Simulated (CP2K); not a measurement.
Consider chlorooxirane at its PBE geometry (Å).

```xyz
7

Cl    1.8216   -1.1099   -0.1453
C     0.6385    0.2072    0.0237
C    -0.7963   -0.0701   -0.1030
O    -0.1608    0.2102    1.1887
H     1.0846    1.1599   -0.2655
H    -1.4740    0.7087   -0.4615
H    -1.1135   -1.1061   -0.2370
```

Method: CP2K XAS_TDP, all-electron GAPW, PBEh(45%), aug-pc-1, TDA, ZORA, spin–orbit coupling.

Q: Where do the Cl L₂,₃-edge lines lie, and how strong are they?

Leading lines: Cl1 199.03 eV. The leading line of an atom is its first one with 35 % of the strongest within 2.5 eV of its lowest line over the strength cut. 

The first six lines of each atom with a strength over 0.0003:

| atom | energy (eV) | states | strength, one atom |
| --- | --- | --- | --- |
| Cl1 (bonded to C) | 199.03 | 2 | 0.0065 |
|  | 200.55 | 2 | 0.0043 |
|  | 201.55 | 2 | 0.0010 |
|  | 201.67 | 2 | 0.0007 |
|  | 201.70 | 1 | 0.0012 |
|  | 202.86 | 1 | 0.0004 |

Lines are vertical, at one geometry, with no vibrational structure. Without a correction of the core level, line positions, and the gaps between valence and Rydberg lines, follow the share of exact exchange. Rydberg lines, and the discretised continuum above threshold, depend on the basis and the box.

The run (CP2K, core-level spectrum, PBEh(45%), all-electron, C2H3ClO, 7 atoms, basis aug-pc-1) took 36 s on 2 threads of Arm Neoverse V2, shared host.

[Banner, clock and machine lines of the logs are left out without a mark of their own.]

[Logs are printed without paths, hosts, clocks, repeated set-up lines and the standing remarks that a program may print on its own settings, such as how far it seeks lower states.]

[Hosts, paths, dates, database ids (printed as entryN), source tags and the programs' standing remarks are cut or masked in the printed files.]
